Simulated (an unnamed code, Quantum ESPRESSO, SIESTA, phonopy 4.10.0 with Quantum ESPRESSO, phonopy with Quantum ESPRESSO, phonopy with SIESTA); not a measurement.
**RePb (Pm-3m): what a setting does to phonons from forces**

Which setting is enough for the force constants of RePb (Pm-3m)?

Calculated with Quantum ESPRESSO 7.5; DFT PBE, scalar-relativistic, plane waves, JTH PAW pseudopotentials (first level).

The structure was built from a prototype and need not be the compound's stable phase.

## Step 1: Set-up

It takes space group Pm-3m (No. 221, cubic). Conventional cell: a = 3.517 Å, b = 3.517 Å, c = 3.517 Å, α = 90.00°, β = 90.00°, γ = 90.00°. Nearest to Pb lie 8 Re at 3.05 Å. Re has 8 Pb at 3.05 Å nearest. Farther neighbours are not listed.

## Step 2: A probe with smearing

A cheap run with smearing and empty bands tells whether the crystal has a gap, which sets the smearing width and the k meshes later on.

This step: DFT PBE, scalar-relativistic, plane waves, PAW; PAW set soft_1 (unnamed code).

Input file input.yaml:

```yaml
crystal:
  lattice:
    - [3.5171943, 0.0, 0.0]
    - [0.0, 3.5171943, 0.0]
    - [0.0, 0.0, 3.5171943]
  atoms:
    - { symbol: Pb, position: [0.0, 0.0, 0.0] }
    - { symbol: Re, position: [0.5, 0.5, 0.5] }
kpoints:
  mp_grid: { grid: [6, 6, 6] }
hamiltonian:
  xc: pbe
  pseudopotentials: { kind: paw, paw: { folder: soft_1 } }
scf:
  occupations: { method: gaussian, width: 0.1 }
output:
  forces: true
  stress: true
  eigenvalues: true
```

Command:

```console
$ dft run input.yaml --threads 4 --pin off --max-ram 9216MiB --backend cpu --events-out ev --progress --plain --runs-dir out
```

Numbers of over 12 decimals in the logs are rounded to 6 here.

Output:

```text
Engine: dft, x86_64-unknown-linux-gnu
Pseudopotentials: kind: paw
Pseudopotential: Pb, paw, valence charge 14, recommended cutoff 420 eV (normal), soft_1/Pb.paw
Pseudopotential: Re, paw, valence charge 15, recommended cutoff 420 eV (normal), soft_1/Re.paw
Functional definition: PBE
  parameter kappa = 0.804
  parameter beta = 0.066725
  exchange = pbe_x(kappa = kappa, mu = beta*pi^2/3)
  correlation = pbe_c(beta = beta)
Crystal: 2 atoms, lattice volume = 43.510 Å³
Basis set: ecut = 420 eV, 847 PW (Γ), exchange–correlation on 48×48×48 points (8 copies of the dense FFT grid, shifted against one another)
Bands: 19, of which v1, the nominal top of the filled ones, is band 15 counted from 1 (14 counted from 0)
Symmetry: 48 space group operations
Space group: Pm-3m (ITA 221), of the structure as read, at distance tolerance 3.5e-5 Å
k-points: 20 of 216
[...]
E_ewald      = -3134.657375
  E_smearing   = -0.009206  (= −TS)
  E_closure    = -0.000000  (closes the sum)
  Σ components = -22775.210041   (vs F -22775.210041, Δ=0.00e0)
--- Forces (eV/Å), atoms counted from 1 ---
  atom   1  Pb    -0.00000000     0.00000000     0.00000000
  atom   2  Re     0.00000000    -0.00000000     0.00000000
  max |Σ_I F_I| component: 5.25e-29 eV/Å
--- Stress (GPa, compression-positive) ---
      -14.491942      -0.000000       0.000000
        0.000000     -14.491942      -0.000000
        0.000000       0.000000     -14.491942
  P = ⅓ Tr σ = -14.4919 GPa (-144.919 kbar)
--- Band table (eV; the first three rows and the last of 20) ---
  k-point 0: bands = [... 11 lower, 13.6078, 16.0686, 16.0686, 16.0686, 18.1473, 18.1473, 18.1473, 19.2634]
  k-point 1: bands = [... 11 lower, 13.6332, 15.3198, 15.3198, 16.0457, 16.1438, 19.3533, 19.3533, 21.4318]
  k-point 2: bands = [... 11 lower, 13.6860, 14.4932, 14.4932, 16.0000, 16.3159, 21.5657, 21.5657, 22.4996]
  k-point 19: bands = [... 11 lower, 11.6542, 11.6542, 17.0345, 17.0345, 18.9189, 18.9189, 18.9189, 18.9381]
[key lines of the parts left out:]
SCF converged after 7 iterations
Free energy (F): -22775.210041 eV
Fermi energy:    15.649178 eV
```

The job ended after 0.38 s (4 threads of Intel Xeon at 2.60GHz (Ice Lake), shared host; peak memory 0.36 GiB; 1 s of CPU time).

Worked out from the results:

```
pressure          : -14.49 GPa
volume per atom   : 21.75 Å³
gap on the k-mesh : 0 eV
```

No gap opens on this mesh, so smearing is kept; the start stands at -14 GPa.

## Step 3: Relaxing the cell, Quantum ESPRESSO PBE

A level has its own equilibrium cell, which is sought here. Plane waves with JTH PAW potentials: the basis doesn't move with the atoms and converges with the cutoff.

This step: DFT PBE, scalar-relativistic, plane waves, JTH PAW pseudopotentials (Quantum ESPRESSO 7.5).

Input file relax.py:

```python
import os
import numpy as np
from ase.io import read, write
from ase.calculators.espresso import Espresso, EspressoProfile
from ase.constraints import FixSymmetry
from ase.optimize import BFGS
from ase.filters import FrechetCellFilter

def calculator(label):
    return Espresso(profile=EspressoProfile(command='mpirun -n 4 pw.x -nk 4', pseudo_dir=os.path.abspath('pseudo')), directory=label,
                    pseudopotentials={'Pb': 'Pb.upf', 'Re': 'Re.upf'}, kpts=(12, 12, 12),
                    input_data=dict(ecutwfc=54.0, ecutrho=270.0, occupations='smearing', smearing='fd', degauss=0.00735, conv_thr=1e-10,
                                    mixing_beta=0.7, electron_maxstep=200, tprnfor=True, tstress=True))

atoms = read('POSCAR')
atoms.set_constraint(FixSymmetry(atoms, symprec=1e-3))
atoms.calc = calculator('relax')
opt = BFGS(FrechetCellFilter(atoms), trajectory='relax.traj')
if not opt.run(fmax=0.002, steps=80):
    raise RuntimeError('relaxation not converged')
print('cell', atoms.cell.cellpar().round(4), 'volume per atom', round(atoms.get_volume() / len(atoms), 4))
```

Input file POSCAR:

```
Pb Re
 1.0000000000000000
     3.5171942999999999    0.0000000000000000    0.0000000000000000
     0.0000000000000000    3.5171942999999999    0.0000000000000000
     0.0000000000000000    0.0000000000000000    3.5171942999999999
 Pb  Re 
   1   1
Direct
  0.0000000000000000  0.0000000000000000  0.0000000000000000
  0.5000000000000000  0.5000000000000000  0.5000000000000000
```

Command:

```console
$ python relax.py
```

Output:

```text
[clock times left out]
Step          Energy          fmax
BFGS:    0   -22666.751721        1.933194
BFGS:    1   -22666.884830        1.387740
BFGS:    2   -22666.987319        0.402821
BFGS:    3   -22666.998145        0.056073
BFGS:    4   -22666.997962        0.004174
BFGS:    5   -22666.997957        0.001884
cell [ 3.3723  3.3723  3.3723 90.     90.     90.    ] volume per atom 19.1749
```

Hardware: 4 MPI ranks.

Relaxation path:

| step | energy less that of the first step (eV) | volume (Å³) |
| --- | --- | --- |
| 1 | 0.0000 | 43.51 |
| 2 | -0.1331 | 41.74 |
| 3 | -0.2356 | 37.57 |
| 4 | -0.2464 | 38.47 |
| 5 | -0.2462 | 38.36 |
| 6 | -0.2462 | 38.35 |

| conventional cell, symmetrised | before | after | change |
| --- | --- | --- | --- |
| a (Å) | 3.517 | 3.372 | -4.1 % |
| b (Å) | 3.517 | 3.372 | -4.1 % |
| c (Å) | 3.517 | 3.372 | -4.1 % |
| volume (Å³/atom) | 21.75 | 19.17 | -11.9 % |

Final coordinates:

```cif
data_structure
_symmetry_space_group_name_H-M 'P 1'
_symmetry_Int_Tables_number 1
_cell_length_a 3.3723
_cell_length_b 3.3723
_cell_length_c 3.3723
_cell_angle_alpha 90.000
_cell_angle_beta 90.000
_cell_angle_gamma 90.000
_cell_volume 38.35
loop_
_atom_site_label
_atom_site_type_symbol
_atom_site_fract_x
_atom_site_fract_y
_atom_site_fract_z
_atom_site_occupancy
Pb1 Pb 0.00000 0.00000 0.00000 1
Re2 Re 0.50000 0.50000 0.50000 1
```

Numbers from this step:

```yaml
volume_per_atom: 19.17 Å³
```

The cutoff is raised for this step, since the stress converges more slowly than the forces and a low one would shrink the cell.

## Step 4: Forces on displaced atoms, Quantum ESPRESSO PBE (own cell)

At the zone centre all cells move alike, so single atoms of the unit cell are moved, by 0.02 Å along the few directions that symmetry leaves unlike. A plane-wave run of another program serves as the yardstick of the series.

Input file forces.py:

```python
import os
import numpy as np
from ase.io import read, write
from ase.calculators.espresso import Espresso, EspressoProfile
from glob import glob

def calculator(label):
    return Espresso(profile=EspressoProfile(command='mpirun -n 4 pw.x -nk 4', pseudo_dir=os.path.abspath('pseudo')), directory=label,
                    pseudopotentials={'Pb': 'Pb.upf', 'Re': 'Re.upf'}, kpts=(12, 12, 12),
                    input_data=dict(ecutwfc=40.0, ecutrho=200.0, occupations='smearing', smearing='fd', degauss=0.00735, conv_thr=1e-10,
                                    mixing_beta=0.7, electron_maxstep=200, tprnfor=True, tstress=False))

forces = []
for name in sorted(glob('POSCAR-*')):
    atoms = read(name, format='vasp')
    atoms.calc = calculator(name.replace('POSCAR', 'disp'))
    forces.append(atoms.get_forces())
    print(name, 'energy', round(atoms.get_potential_energy(), 6), 'eV  largest force', round(float(abs(forces[-1]).max()), 5), 'eV/A', flush=True)
np.save('forces.npy', np.array(forces))
```

Input file POSCAR:

```
Pb Re
 1.0000000000000000
     3.3722616999999988    0.0000000000000000    0.0000000000000000
     0.0000000000000000    3.3722616999999988    0.0000000000000000
     0.0000000000000000    0.0000000000000000    3.3722616999999988
 Pb  Re 
   1   1
Direct
  0.0000000000000000  0.0000000000000000  0.0000000000000000
  0.5000000000000000  0.5000000000000000  0.5000000000000000
```

Input file displace.py:

```python
import phonopy
from phonopy.interface.calculator import read_crystal_structure, write_supercells_with_displacements

cell, info = read_crystal_structure('POSCAR', interface_mode='vasp')
ph = phonopy.Phonopy(cell, supercell_matrix=[1, 1, 1], primitive_matrix='P')
ph.generate_displacements(distance=0.02)
write_supercells_with_displacements('vasp', ph.supercell, ph.supercells_with_displacements)
ph.save('phonopy_disp.yaml')
print(len(ph.supercells_with_displacements), 'displaced supercells of', len(ph.supercell), 'atoms')
```

Command:

```console
$ python displace.py
$ python forces.py
```

Output:

```text
POSCAR-001 energy -22666.954112 eV  largest force 0.12029 eV/A
POSCAR-002 energy -22666.954107 eV  largest force 0.12066 eV/A
```

The largest force component is 0.12 eV/Å. The forces are taken at 40 Ry, well under the cutoff of the relaxation, so they carry a larger basis error.

## Step 5: From forces to phonons, Quantum ESPRESSO PBE (own cell)

Forces over shifts give the constants, symmetry fills in the rest, and the drift of the forces is removed so that the acoustic modes vanish at Γ.

Input file phonons.py:

```python
import numpy as np
import phonopy

ph = phonopy.load('phonopy_disp.yaml', produce_fc=False, is_nac=False)
f = np.load('forces.npy')
ph.forces = f - f.mean(axis=1, keepdims=True)
ph.produce_force_constants()
ph.symmetrize_force_constants()
ph.run_qpoints([[0, 0, 0]])
print('THz', np.round(ph.qpoints.frequencies[0], 3))
ph.set_irreps([0, 0, 0], degeneracy_tolerance=0.05)
ph.show_irreps()
```

Command:

```console
$ python phonons.py
```

Output:

```text
THz [-0.     0.     0.     3.874  3.874  3.874]

-------------------------------
  Irreducible representations
-------------------------------
q-point: [0. 0. 0.]
Point group: m-3m
Point group at q-point: m-3m

Original rotation matrices:

     1         2         3         4         5         6
 --------  --------  --------  --------  --------  --------
  1  0  0  -1  0  0   0 -1  0   0  1  0  -1  0  0   1  0  0
  0  1  0   0 -1  0   1  0  0  -1  0  0   0 -1  0   0  1  0
  0  0  1   0  0 -1   0  0  1   0  0 -1   0  0  1   0  0 -1

     7         8         9        10        11        12
 --------  --------  --------  --------  --------  --------
  0  1  0   0 -1  0   1  0  0  -1  0  0   0 -1  0   0  1  0
 -1  0  0   1  0  0   0 -1  0   0  1  0  -1  0  0   1  0  0
  0  0  1   0  0 -1   0  0 -1   0  0  1   0  0 -1   0  0  1

    13        14        15        16        17        18
 --------  --------  --------  --------  --------  --------
 -1  0  0   1  0  0   0  1  0   0 -1  0   0  0  1   0  0 -1
  0  1  0   0 -1  0   1  0  0  -1  0  0   1  0  0  -1  0  0
  0  0 -1   0  0  1   0  0 -1   0  0  1   0  1  0   0 -1  0

    19        20        21        22        23        24
 --------  --------  --------  --------  --------  --------
  0  0  1   0  0 -1   0  0  1   0  0 -1   0  0  1   0  0 -1
  0 -1  0   0  1  0  -1  0  0   1  0  0   0  1  0   0 -1  0
  1  0  0  -1  0  0   0 -1  0   0  1  0  -1  0  0   1  0  0

    25        26        27        28        29        30
 --------  --------  --------  --------  --------  --------
  0  0 -1   0  0  1   0  0 -1   0  0  1   0  0 -1   0  0  1
  1  0  0  -1  0  0   0 -1  0   0  1  0  -1  0  0   1  0  0
  0 -1  0   0  1  0  -1  0  0   1  0  0   0  1  0   0 -1  0

    31        32        33        34        35        36
 --------  --------  --------  --------  --------  --------
  0  0 -1   0  0  1   0  1  0   0 -1  0   1  0  0  -1  0  0
[...]
37        38        39        40        41        42
 --------  --------  --------  --------  --------  --------
[...]
43        44        45        46        47        48
 --------  --------  --------  --------  --------  --------
[...]
Transformation matrix:

 1.000  0.000  0.000
 0.000  1.000  0.000
 0.000  0.000  1.000

Rotation matrices after transformation matrix:

     E         i        C4        S4       C4^2       sgh
 --------  --------  --------  --------  --------  --------
[...]
C4        S4       C4^2       sgh       C2        sgd
 --------  --------  --------  --------  --------  --------
[...]
C4^2       sgh       C2        sgd       C3        S6
 --------  --------  --------  --------  --------  --------
[...]
C2        sgd       C3        S6        C4        S4
 --------  --------  --------  --------  --------  --------
[...]
C3        S6        C2        sgd       C3        S6
 --------  --------  --------  --------  --------  --------
[...]
C4        S4        C3        S6        C4        S4
 --------  --------  --------  --------  --------  --------
[...]
0  1  0   0 -1  0   0  0  1   0  0 -1   0  0  1   0  0 -1
  1  0  0  -1  0  0   1  0  0  -1  0  0   0 -1  0   0  1  0

    C3        S6        C2        sgd       C3        S6
 --------  --------  --------  --------  --------  --------
  0 -1  0   0  1  0  -1  0  0   1  0  0   0 -1  0   0  1  0
  0  0  1   0  0 -1   0  0  1   0  0 -1   0  0 -1   0  0  1
 -1  0  0   1  0  0   0  1  0   0 -1  0   1  0  0  -1  0  0

    C2        sgd       C3        S6        C4        S4
 --------  --------  --------  --------  --------  --------
 -1  0  0   1  0  0   0  1  0   0 -1  0   1  0  0  -1  0  0
  0  0 -1   0  0  1   0  0 -1   0  0  1   0  0 -1   0  0  1
  0 -1  0   0  1  0  -1  0  0   1  0  0   0  1  0   0 -1  0

Character table:

  1 (   0.000): T1u
    ( 3,   0.0) ( 3, 180.0) ( 1,   0.0) ( 1, 180.0) ( 1, 180.0) ( 1,   0.0)
    ( 1,   0.0) ( 1, 180.0) ( 1, 180.0) ( 1,   0.0) ( 1, 180.0) ( 1,   0.0)
    ( 1, 180.0) ( 1,   0.0) ( 1, 180.0) ( 1,   0.0) ( 0,   0.0) ( 0,   0.0)
    ( 1, 180.0) ( 1,   0.0) ( 0,   0.0) ( 0,   0.0) ( 1,   0.0) ( 1, 180.0)
    ( 0,   0.0) ( 0,   0.0) ( 1, 180.0) ( 1,   0.0) ( 0,   0.0) ( 0,   0.0)
    ( 1,   0.0) ( 1, 180.0) ( 0,   0.0) ( 0,   0.0) ( 1,   0.0) ( 1, 180.0)
    ( 0,   0.0) ( 0,   0.0) ( 1, 180.0) ( 1,   0.0) ( 0,   0.0) ( 0,   0.0)
    ( 1, 180.0) ( 1,   0.0) ( 0,   0.0) ( 0,   0.0) ( 1,   0.0) ( 1, 180.0)

  4 (   3.874): T1u
    ( 3,   0.0) ( 3, 180.0) ( 1,   0.0) ( 1, 180.0) ( 1, 180.0) ( 1,   0.0)
    ( 1,   0.0) ( 1, 180.0) ( 1, 180.0) ( 1,   0.0) ( 1, 180.0) ( 1,   0.0)
    ( 1, 180.0) ( 1,   0.0) ( 1, 180.0) ( 1,   0.0) ( 0,   0.0) ( 0,   0.0)
    ( 1, 180.0) ( 1,   0.0) ( 0,   0.0) ( 0,   0.0) ( 1,   0.0) ( 1, 180.0)
    ( 0,   0.0) ( 0,   0.0) ( 1, 180.0) ( 1,   0.0) ( 0,   0.0) ( 0,   0.0)
    ( 1,   0.0) ( 1, 180.0) ( 0,   0.0) ( 0,   0.0) ( 1,   0.0) ( 1, 180.0)
    ( 0,   0.0) ( 0,   0.0) ( 1, 180.0) ( 1,   0.0) ( 0,   0.0) ( 0,   0.0)
    ( 1, 180.0) ( 1,   0.0) ( 0,   0.0) ( 0,   0.0) ( 1,   0.0) ( 1, 180.0)
```

Worked out from the results:

| Property | Result |
| --- | --- |
| highest optical zone-centre mode (no LO-TO term) | 129.2 cm⁻¹ |
| lowest optical zone-centre mode | 129.2 cm⁻¹ |

No LO-TO term; unit eigenvectors of the mass-weighted matrix. The modes at Γ (shares of kinetic energy by element, %):

| mode | frequency (cm⁻¹) | symmetry | Pb % | Re % |
| --- | --- | --- | --- | --- |
| 1 | 0.0 | T1u | 53 | 47 |
| 2 | 0.0 | T1u | 53 | 47 |
| 3 | 0.0 | T1u | 53 | 47 |
| 4 | 129.2 | T1u | 47 | 53 |
| 5 | 129.2 | T1u | 47 | 53 |
| 6 | 129.2 | T1u | 47 | 53 |

Displacements in mode 4 (129.2 cm⁻¹), the largest set to 1:
```
Pb1  0.00  0.00 -0.90
Re2  0.00  0.00  1.00
```

The lowest optical mode at Γ lies at 129 cm⁻¹.

## Step 6: Outcome

| Property | Result |
| --- | --- |
| space group after relaxation | Pm-3m |
| highest optical zone-centre mode (no LO-TO term) (first level) | 129.2 cm⁻¹ |

In words: No series was obtained, because only one member ended soundly. With Quantum ESPRESSO PBE the optical modes of RePb at the zone centre lie at 129 cm⁻¹, so it is stable at Γ. Run on this crystal but set aside and not shown: cutoff 600 Ry (a faulty published potential; it missed the first level by 9.3 % in the root mean square); cutoff 80 Ry (a faulty published potential; it missed the first level by 11 % in the root mean square); cutoff 150 Ry (a faulty published potential; it missed the first level by 7.8 % in the root mean square); cutoff 250 Ry (a faulty published potential; it missed the first level by 8.3 % in the root mean square); cutoff 400 Ry (a faulty published potential; it missed the first level by 9.2 % in the root mean square). All members share one cell. Left out of this account: PBE with numerical atomic orbitals (DZP), PseudoDojo NC converted to PSML, since a potential file or the pair correction is known to be faulty here. What is said of the levels holds for those shown. These are harmonic frequencies at zero temperature: anharmonic shifts and linewidths and thermal expansion are left out. Spin-orbit coupling is left out, which can matter for the heavy elements here. In a metal the frequencies hang on the k mesh and the smearing, most of all near Kohn anomalies. The runs are without spin polarisation, although the cell has an odd electron count or an open d or f shell, so a magnetic state was not tested. The structure is a hypothetical one, built on a prototype.

[Host names and launcher messages were left out of these logs when they were recorded.]

[Logs are printed without paths, hosts, clocks, repeated set-up lines and the standing remarks that a program may print on its own settings, such as how far it seeks lower states.]

[Hosts, paths, dates, database ids (printed as entryN), source tags and the programs' standing remarks are cut or masked in the printed files.]
